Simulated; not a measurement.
# Core levels in a random alloy: Al7Pt (Al on 88 % of the Pt sites, one arrangement)

Wanted: how composition and neighbours shift and broaden the core lines of Al7Pt (Al on 88 % of the Pt sites, one arrangement). Spin–orbit coupling is left out of the bands unless a step names it.

Method: DFT, LDA, plane-wave PAW, default files, scalar-relativistic.

Report form: the programs' logs are mostly left out.

### Step 1. The structure

The structure is orthorhombic, space group Fmmm (No. 69). The conventional cell has a = 8.063 Å, b = 11.403 Å, c = 11.403 Å, α = 90.00°, β = 90.00°, γ = 90.00°. Al has 11 Al at 2.85 Å and 1 Pt at 2.85 Å nearest. Nearest to Al lie 10 Al at 2.85 Å and 2 Pt at 2.85 Å. Nearest to Al lie 11 Al at 2.85 Å and 1 Pt at 2.85 Å. Al has 10 Al at 2.85 Å and 2 Pt at 2.85 Å nearest. Nearest to Pt lie 11 Al at 2.85 Å and 1 Pt at 2.85 Å. It derives from Pt. How the cell was made: random alloy; site: Pt; solute: Al; fraction 0.875; sites picked by the rule 'random', which a small cell need not show; lattice typed at the start. Farther neighbours are not listed.

### Step 2. Relaxation

Atoms near a foreign or missing neighbour move off the ideal sites, so they are relaxed first.

File input.yaml:

```yaml
crystal:
  lattice:
    - [-4.0317277775, 4.0317277775, 4.0317277775]
    - [4.0317277775, -4.0317277775, 4.0317277775]
    - [4.0317277775, 4.0317277775, -4.0317277775]
  atoms:
    - { symbol: Al, position: [0.0, 0.25, 0.75] }
    - { symbol: Al, position: [0.0, 0.5, 0.5] }
    - { symbol: Al, position: [0.0, 0.75, 0.25] }
    - { symbol: Al, position: [0.25, 0.0, 0.75] }
    - { symbol: Al, position: [0.0, 0.0, 0.0] }
    - { symbol: Al, position: [0.25, 0.25, 0.5] }
    - { symbol: Al, position: [0.25, 0.5, 0.25] }
    - { symbol: Al, position: [0.5, 0.75, 0.75] }
    - { symbol: Al, position: [0.25, 0.75, 0.0] }
    - { symbol: Al, position: [0.5, 0.0, 0.5] }
    - { symbol: Pt, position: [0.5, 0.25, 0.25] }
    - { symbol: Al, position: [0.75, 0.5, 0.75] }
    - { symbol: Al, position: [0.5, 0.5, 0.0] }
    - { symbol: Al, position: [0.75, 0.75, 0.5] }
    - { symbol: Pt, position: [0.75, 0.0, 0.25] }
    - { symbol: Al, position: [0.75, 0.25, 0.0] }
kpoints:
  mp_grid: { grid: [4, 4, 4] }
scf:
  occupations: { method: fermi_dirac, width: 0.08 }
  n_extra_bands: 16
hamiltonian:
  xc: lda
  pseudopotentials: { kind: paw }
output:
  forces: true
relax:
  f_tol: 0.04
  max_steps: 35
  cell: {}
```

On the command line:

```bash
> dft run input.yaml --threads 4 --pin off --max-ram 14336MiB --backend cpu --events-out ev --progress --plain --runs-dir out
```

Run time: 18 s. Hardware: 4 threads of Arm Neoverse V2, shared host; peak memory 0.76 GiB.

The steps of the relaxation:

```csv
step,energy less that of the first step (eV),largest force component (eV/Å),pressure (GPa),volume (Å³)
1,0.0000,0.5675,-7.55,262.14
2,-0.4945,0.2637,6.60,230.78
3,-0.7598,0.1180,-0.86,244.08
4,-0.7780,0.0838,-0.07,242.81
5,-0.7871,0.0346,0.08,242.80
6,-0.7884,0.0124,0.02,243.20
7*,-0.7834,0.0124,-0.03,243.20
```

Relaxation steps marked * repeat the geometry before them on a plane-wave basis chosen anew for their cell, so energy and pressure can jump there.

The run keeps the 8 symmetry operations that it works with, so distortions that break them were not tested.

```csv
"conventional cell, symmetrised",before,after,change
a (Å),8.063,7.693,-4.6 %
b (Å),11.403,11.242,-1.4 %
c (Å),11.403,11.248,-1.4 %
volume (Å³/atom),16.38,15.20,-7.2 %
```

The atoms that moved most (Å, as changes of fractional coordinates times the final cell):

```csv
atom,dx,dy,dz,length
Pt15,-0.166,0.166,0.000,0.235
Pt11,0.166,-0.166,0.000,0.235
Al2,-0.040,-0.040,-0.104,0.118
Al10,-0.040,-0.040,0.104,0.118
Al9,0.040,0.040,0.104,0.118
Al16,0.040,0.040,-0.104,0.118
Al3,-0.029,0.029,0.000,0.041
Al7,0.029,-0.029,0.000,0.041
```

Numbers from this step:

| Item | Value |
| --- | --- |
| free energy | -31674.2576 eV |
| energy at zero smearing | -31674.2009 eV |
| smearing term TS | 0.1135 eV |
| Fermi energy | 10.45 eV |
| symmetry operations | 8 |
| pressure | -0.03231 GPa |

The relaxation ends with a largest force component of 0.012 eV/Å and a pressure of -0.03 GPa.

### Step 3. Valence states

The base run gives the projected DOS, from which the spectra are built.

File input.yaml:

```yaml
crystal:
  lattice:
    - [-3.9746673122, 3.9746673122, 3.8466746568]
    - [3.9746673122, -3.9746673122, 3.8466746568]
    - [3.9766772527, 3.9766772527, -3.8466746568]
  atoms:
    - { symbol: Al, position: [0.0002472643, 0.2533348171, 0.7535820814] }
    - { symbol: Al, position: [-0.0184551904, 0.4815448096, 0.4900400147] }
    - { symbol: Al, position: [0.0036439645, 0.7463560355, 0.25] }
    - { symbol: Al, position: [0.2497527357, -0.0033348171, 0.7464179186] }
    - { symbol: Al, position: [-0.001745413, -0.001745413, -0.003490826] }
    - { symbol: Al, position: [0.251745413, 0.251745413, 0.503490826] }
    - { symbol: Al, position: [0.2463560355, 0.5036439645, 0.25] }
    - { symbol: Al, position: [0.4966651829, 0.7497527357, 0.7464179186] }
    - { symbol: Al, position: [0.2684551904, 0.7684551904, 0.0099599853] }
    - { symbol: Al, position: [0.5084952051, 0.0084952051, 0.4900400147] }
    - { symbol: Pt, position: [0.4791384978, 0.2708615022, 0.25] }
    - { symbol: Al, position: [0.7533348171, 0.5002472643, 0.7535820814] }
    - { symbol: Al, position: [0.498254587, 0.498254587, -0.003490826] }
    - { symbol: Al, position: [0.751745413, 0.751745413, 0.503490826] }
    - { symbol: Pt, position: [0.7708615022, -0.0208615022, 0.25] }
    - { symbol: Al, position: [0.7415047949, 0.2415047949, 0.0099599853] }
kpoints:
  mp_grid: { grid: [6, 6, 6] }
scf:
  occupations: { method: fermi_dirac, width: 0.08 }
  n_extra_bands: 16
hamiltonian:
  xc: lda
  pseudopotentials: { kind: paw }
output:
  forces: true
  stress: true
  dos:
    projected: true
    de: 0.05
    e_range: [-30, 12]
    method: { smearing: { sigma: 0.1, scheme: gaussian } }
```

Elapsed: 9.3 s, on 4 threads; peak memory 0.9 GiB; 35 s of CPU time.

This step gave:

```
free energy                                    : -31674.1180 eV
energy at zero smearing                        : -31674.0405 eV
smearing term TS                               : 0.1550 eV
Fermi energy                                   : 10.53 eV
pressure                                       : 0.06844 GPa
zero of energy                                 : Fermi level
share of occupied states in no projected shell : 0.0123 of the occupied states in the window
DOS at the Fermi level                         : 8.229 states/eV/cell
```

The DOS has structure finer than the step of the table below, so its rows give means over 1 eV, whole bins alone (the curve runs from -13.4 to 2.42 eV). Peaks (eV: height): total -5.0: 11.2, -4.2: 13.9, -3.0: 9.96, 1.6: 8.45; Al 3p -3.0: 4.84, -2.2: 5.07, 0.0: 4.44, 1.6: 4.95; Pt 5d -4.2: 9.55; Al 3s -3.0: 1.91, 0.0: 2.47, 1.6: 2.14, 2.2: 2.34; Pt 6s -5.3: 0.202, -3.0: 0.229, -0.4: 0.235, 0.0: 0.214.

* holds the states left over by the projection beside any projected weight of its own. The DOS by E, zero at the Fermi level; means over each step; values in states/eV/cell:

```csv
E (eV),total,Al 3p,Pt 5d,Al 3s,Pt 6s,Pt 6p*
-12,0.0777,0.00909,1.1e-5,0.0572,0.0114,5.9e-5
-11,1.29,0.494,0.00197,0.669,0.127,0.00242
-10,2.11,1.16,0.0158,0.800,0.127,0.00761
-9,2.83,1.71,0.0638,0.912,0.129,0.0139
-8,3.65,2.22,0.201,1.07,0.136,0.0216
-7,4.98,2.70,0.751,1.38,0.117,0.0341
-6,6.19,2.54,2.07,1.38,0.151,0.0410
-5,9.82,3.57,5.09,0.967,0.128,0.0705
-4,9.42,3.02,5.54,0.639,0.132,0.0904
-3,7.36,3.49,2.38,1.24,0.136,0.111
-2,5.64,3.48,0.929,1.00,0.114,0.123
-1,5.25,3.16,0.633,1.15,0.141,0.174
0,6.48,3.42,0.572,1.96,0.169,0.358
1,6.09,3.41,0.405,1.66,0.155,0.457
```

This run's widths, added to any smearing of the DOS itself: Gaussian 0.1 eV, Lorentzian 0.1 eV. Table of intensity by binding energy, zero at the Fermi level; values in % of the maximum within 13 eV:

```csv
binding energy (eV),21.2 eV,100 eV,1486.7 eV,8047.8 eV
-1,0.237,0.407,0.265,0.261
0,5.25,13.5,6.75,6.51
1,8.63,18.2,9.89,9.65
2,12.3,22.9,13.5,13.2
3,35.3,47.6,37.3,36.9
4,72.6,74.3,72.8,72.7
5,70.3,75.6,70.9,70.4
6,23.8,31.6,25.5,25.2
7,10.5,20.7,12.3,11.9
8,3.77,12.2,5.28,5.12
9,2.22,9.85,3.67,3.51
10,1.46,7.97,2.92,2.90
11,0.710,4.07,1.80,1.95
12,-,0.246,0.142,0.147
13,-,0.114,0.0742,0.0742
```

Maxima picked by a test of local sharpness, so broad peaks and shoulders can be missing; peaks within 0.45 eV of a curve's cut are left out. Valence peaks, by row, the first 40 of 44 rows:

```csv
photon energy (eV),binding energy (eV),height (% of the maximum within 13 eV),main shell,its share (%)
21.2,8.2,4.305,Pt 5d,64.34
21.2,6.2,24.4,Pt 5d,92.75
21.2,4.9,74.22,Pt 5d,97.89
21.2,4.65,70.55,Pt 5d,98.01
21.2,4.2,100,Pt 5d,98.59
21.2,3.5,40.04,Pt 5d,96.63
21.2,3.05,35.84,Pt 5d,93.71
21.2,2.25,18.56,Pt 5d,88.34
21.2,1.4,13.36,Pt 5d,83.34
21.2,0.35,10.95,Pt 5d,77.75
100,10.7,6.115,Al 3s,56.73
100,9.9,8.898,Al 3p,48.68
100,9.1,11,Al 3p,51.36
100,8.25,14.18,Al 3p,48.31
100,6.25,33.23,Pt 5d,60.68
100,4.9,78.42,Pt 5d,82.78
100,4.65,74.55,Pt 5d,82.87
100,4.2,100,Pt 5d,88.08
100,3.5,45.78,Pt 5d,75.52
100,3,48.14,Pt 5d,61.73
100,2.2,32.25,Pt 5d,45.31
100,1.35,26.94,Al 3p,41.29
100,0.3,24.03,Al 3p,37.39
1487,9.1,4.057,Al 3s,58.12
1487,8.25,6.086,Pt 5d,44.56
1487,6.2,26.24,Pt 5d,85.32
1487,4.9,74.6,Pt 5d,96.33
1487,4.65,70.67,Pt 5d,96.77
1487,4.2,100,Pt 5d,97.51
1487,3.5,40.67,Pt 5d,94.11
1487,3,37.65,Pt 5d,87.39
1487,2.25,20.19,Pt 5d,80.36
1487,1.4,15.26,Pt 5d,72.2
1487,0.35,13.41,Pt 5d,62.78
8048,8.25,5.859,Pt 5d,46.34
8048,6.2,25.87,Pt 5d,86.62
8048,4.9,74.16,Pt 5d,97.01
8048,4.65,70.38,Pt 5d,97.29
8048,4.2,100,Pt 5d,97.62
8048,3.5,40.37,Pt 5d,94.91
```

The intensity has structure finer than the step of the table below, so its rows give means over 1 eV, whole bins alone (the curve runs from -13.4 to 1.43 eV). Peaks (eV: height): Al K-beta -4.9: 95.2, -2.3: 99.9; Al K-beta, E along x -5.0: 95.2, -3.0: 102; Al K-beta, E along y -5.0: 95.2, -3.0: 102; Al K-beta, E along z -4.9: 95.5, -2.2: 104; Al L2,3 -6.5: 78.5, -2.9: 83.5, -1.4: 72.2, -0.3: 98.9.

Shapes are the site's partial DOS without matrix elements, which overweights lines from ligand s bands. Table of intensity by emission energy less the core level's binding energy, zero at the Fermi level; means over each step; values in % of the unpolarised maximum:

```csv
emission energy less the core level's binding energy (eV),Al K-beta,"Al K-beta, E along x","Al K-beta, E along y","Al K-beta, E along z","Al L2,3",Pt L-beta5
-12,3.39,3.41,3.41,3.35,3.36,14.0
-11,15.4,15.5,15.5,15.2,33.4,18.3
-10,32.8,32.9,32.9,32.4,40.8,24.4
-9,47.6,48.0,48.0,47.0,46.5,33.5
-8,59.9,60.5,60.5,58.6,54.0,46.6
-7,71.1,71.4,71.4,70.5,69.2,63.8
-6,73.3,73.1,73.1,73.6,69.6,82.8
-5,92.1,92.3,92.3,91.6,49.3,96.8
-4,85.2,84.5,84.5,86.7,32.3,98.0
-3,93.8,95.9,95.9,89.5,62.3,86.3
-2,93.7,92.0,92.0,97.0,51.8,68.8
-1,81.8,79.5,79.5,85.5,58.1,52.0
0,46.6,42.7,42.7,47.4,50.5,38.3
```

Sums over each group's atoms; left-over states aren't shared out by site. Site centres, by row:

```csv
group,element,shell,occupied states,centre of occupied part (eV),centre up to the window's top (eV)
Al1,Al,3s,3.572,-5.134,-3.557
Al1,Al,3p,8.399,-4.529,-3.153
Al2,Al,3s,3.467,-5.398,-3.455
Al2,Al,3p,8.349,-4.592,-3.263
Al3,Al,3s,1.809,-5.132,-3.661
Al3,Al,3p,4.127,-4.698,-3.2
Al5,Al,3s,3.445,-5.53,-3.583
Al5,Al,3p,8.438,-4.701,-3.398
Pt11,Pt,6s,1.552,-5.643,-4.04
Pt11,Pt,5d,17.99,-4.314,-4.034
```

Window up to 2.4 eV. Shell moments, by row:

```csv
element,shell,occupied states an atom,centre of occupied part (eV),rms width of occupied part (eV),centre up to the window's top (eV),rms width up to the window's top (eV)
Al,3s,0.8781,-5.319,3.293,-3.549,4.077
Al,3p,2.094,-4.62,2.873,-3.26,3.556
Pt,6s,0.7761,-5.643,3.397,-4.04,4.22
Pt,6p*,0.4306,-2.772,2.407,-0.2308,2.609
Pt,5d,8.996,-4.314,1.474,-4.034,1.877
```

Broadened DOS, unweighted empty DOS against E, zero at the Fermi level; read off at these points:

```csv
E (eV),"broadened DOS, unweighted empty DOS (states/eV/cell)"
-0.93,9.7e-5
-0.82,6.6e-4
-0.62,0.0168
-0.53,0.0636
-0.42,0.198
-0.33,0.512
-0.12,2.01
-0.03,3.10
0.07,4.16
0.28,5.36
0.38,5.52
0.47,5.57
0.57,5.62
0.78,5.77
0.88,5.85
0.97,5.96
1.18,6.34
1.27,6.56
1.38,6.76
1.48,6.90
1.57,6.92
1.68,6.81
1.77,6.64
```

Recipe: projected DOS times atomic cross section and asymmetry factor (unpolarised light, 90° from the beam), occupied states only, Fermi edge at 300 K, a Lorentzian width of 0.1 eV growing by 0 eV per eV of binding energy, and a resolution of 0.1 eV. Curves are cut 10 eV under the photon energy, above any shell that the free atom's threshold puts out of reach, or at the lower edge of the window: 11.2 eV at 21.2 eV, 13.4 eV at 100 eV, 13.4 eV at 1486.7 eV and 13.4 eV at 8047.8 eV. A star in tables and legends marks shells that hold the states left over by the projection (1.2 % of the filled ones), a stand-in for orbitals that the files don't project on. Matrix elements of the solid and inelastic losses aren't modelled, nor non-dipole terms, which matter above 3 keV.

How the area divides among the shells (%):

```csv
shell,21.2 eV,100 eV,1486.7 eV,8047.8 eV
Al 3s,4.0,14.8,10.4,8.6
Al 3p,2.7,24.7,2.3,0.3
Pt 6s,0.2,0.3,1.0,3.5
Pt 5d,92.8,60.2,86.1,87.1
```

The largest force component on a free atom is 0.049 eV/Å, a little over the usual target of 0.03 eV/Å. At the Fermi level the DOS is 8.23 states/eV a cell, and on the broadened curves Al 3p holds 54 % of the total there.

### Step 4. Core holes

XPS shifts tell sites apart. Each chosen atom gets a core hole in a self-consistent pass of its own.

File input.yaml:

```yaml
crystal:
  lattice:
    - [-3.9746673122, 3.9746673122, 3.8466746568]
    - [3.9746673122, -3.9746673122, 3.8466746568]
    - [3.9766772527, 3.9766772527, -3.8466746568]
  atoms:
    - { symbol: Al_h, position: [0.0002472643, 0.2533348171, 0.7535820814] }
    - { symbol: Al, position: [-0.0184551904, 0.4815448096, 0.4900400147] }
    - { symbol: Al, position: [0.0036439645, 0.7463560355, 0.25] }
    - { symbol: Al, position: [0.2497527357, -0.0033348171, 0.7464179186] }
    - { symbol: Al, position: [-0.001745413, -0.001745413, -0.003490826] }
    - { symbol: Al, position: [0.251745413, 0.251745413, 0.503490826] }
    - { symbol: Al, position: [0.2463560355, 0.5036439645, 0.25] }
    - { symbol: Al_h, position: [0.4966651829, 0.7497527357, 0.7464179186] }
    - { symbol: Al, position: [0.2684551904, 0.7684551904, 0.0099599853] }
    - { symbol: Al, position: [0.5084952051, 0.0084952051, 0.4900400147] }
    - { symbol: Pt_h, position: [0.4791384978, 0.2708615022, 0.25] }
    - { symbol: Al, position: [0.7533348171, 0.5002472643, 0.7535820814] }
    - { symbol: Al, position: [0.498254587, 0.498254587, -0.003490826] }
    - { symbol: Al, position: [0.751745413, 0.751745413, 0.503490826] }
    - { symbol: Pt_h, position: [0.7708615022, -0.0208615022, 0.25] }
    - { symbol: Al_h, position: [0.7415047949, 0.2415047949, 0.0099599853] }
kpoints:
  mp_grid: { grid: [6, 6, 6] }
scf:
  occupations: { method: fermi_dirac, width: 0.08 }
  n_extra_bands: 16
hamiltonian:
  xc: lda
  pseudopotentials: { kind: paw }
output:
  forces: true
  core_levels:
    shells: { Pt_h: "4f", Al_h: "2p" }
    counted_from: fermi_level
    add_spin: false
```

Wall time 3.6 min (4 threads); peak memory 1.4 GiB.

Numbers from this step:

| Quantity | Value |
| --- | --- |
| symmetry operations | 1 |

Each level is the free energy with the hole less that without it. The electron goes to the Fermi level, so the difference is a binding energy from E_F. The hole's nearest image is 6.8 Å away, and the holes carry no spin, so absolute levels are rough.

```csv
atom,region,shell,level (eV),shift (eV),j lines (eV),doubts
Al1,-,2p,72.74,-0.20,73.02 / 72.60,-
Al8,-,2p,72.74,-0.20,73.02 / 72.60,-
Pt11,-,4f,73.31,-0.00,75.20 / 71.89,-
Pt15,-,4f,73.31,+0.00,75.20 / 71.89,-
Al16,-,2p,72.94,+0.00,73.21 / 72.80,-
```

Levels of p, d and f shells are means over their two j lines, weighted by degeneracy; the splitting comes from the atom's own solve. Shifts count from the last listed atom of each element.

The Al 2p lines of the listed atoms alone (other atoms of the cell aren't counted), as Gaussians 0.8 eV wide, no depth weighting. Intensity against Al 2p level; read off at these points:

Al 2p level (eV), intensity (%) and a bar:
```
    71.20          0 
    71.30          0 
    71.40          0 
    71.50          0 
    71.60          1 
    71.70          2 #
    71.80          4 #
    71.90          7 ##
    72.00         13 ####
    72.10         22 #######
    72.20         34 ##########
    72.30         48 ###############
    72.40         64 ###################
    72.50         79 ########################
    72.60         91 ###########################
    72.70         98 ##############################
    72.78        100 ##############################
    72.80        100 ##############################
    72.90         96 #############################
    73.00         87 ##########################
    73.10         75 ######################
    73.20         61 ##################
    73.30         47 ##############
    73.40         34 ##########
    73.50         24 #######
    73.60         15 #####
    73.70          9 ###
    73.80          5 ##
    73.90          3 #
    74.00          1 
    74.10          1 
    74.20          0 
    74.30          0 
    74.40          0 
    74.50          0 
    74.60          0
```

The Pt 4f lines of the listed atoms alone (other atoms of the cell aren't counted), as Gaussians 0.5 eV wide, no depth weighting. Table of intensity by Pt 4f level; read off at these points:

```csv
Pt 4f level (eV),intensity (%)
70.80,1.8e-4
71.00,0.0141
71.20,0.483
71.40,6.65
71.60,38.3
71.80,90.5
71.90,100.0
72.00,88.4
72.20,35.6
72.40,5.89
72.60,0.409
72.80,0.0114
73.00,1.4e-4
73.20,0
73.40,0
73.60,0
73.80,0
74.00,0
74.20,0.00111
74.40,0.0602
74.60,1.35
74.80,12.4
75.00,47.6
75.20,75.0
75.40,48.7
75.60,13.1
75.80,1.45
76.00,0.0665
76.20,0.00122
```

### Step 5. Outcome

```yaml
spread_of_the_al_level_over_the_listed_sites: 0.20 eV
spread_of_the_pt_level_over_the_listed_sites: 0.00 eV
strongest_listed_peak_within_13_ev_of_the_zero_at_1486p7_ev: 4.2 eV binding, mostly Pt 5d
strongest_listed_peak_within_13_ev_of_the_zero_at_21p2_ev: 4.2 eV binding, mostly Pt 5d
pt_5d_centre_of_the_filled_part: -4.31 eV (9.0 states an atom)
```

What this shows: Over the listed sites the core levels spread as follows: Al 0.20 eV and Pt 0.00 eV. Among the sites run, the most bound Al 2p level is that of Al16, bonded to 10 Al and 2 Pt; the least bound, 0.20 eV shallower, that of Al8, tied with Al1, bonded to 11 Al and 1 Pt. At 21.2 eV the valence spectrum has its highest listed peaks within 10.8 eV at 3.0 eV (Pt 5d), 3.5 eV (Pt 5d), 4.2 eV (Pt 5d), 4.7 eV (Pt 5d) and 4.9 eV (Pt 5d). At 1486.7 eV the valence spectrum has its highest listed peaks within 13 eV at 3.0 eV (Pt 5d), 3.5 eV (Pt 5d), 4.2 eV (Pt 5d), 4.7 eV (Pt 5d) and 4.9 eV (Pt 5d). The shell named is the one with most of the intensity, cross sections included, not always the one with most states there. Spin–orbit coupling is left out, which matters for the heavy atoms here. Shifts mix charge transfer, volume and screening, so their sign doesn't give the direction of charge flow by itself.

[Logs are printed without paths, hosts, clocks, repeated set-up lines and the standing remarks that a program may print on its own settings, such as how far it seeks lower states.]

[Hosts, paths, dates, database ids (printed as entryN), source tags and the programs' standing remarks are cut or masked in the printed files.]

[Maps of the electrostatic potential energy from the program leave out the sawtooth potential of an applied field or a dipole correction, so their vacuum need not be flat; work functions include it.]
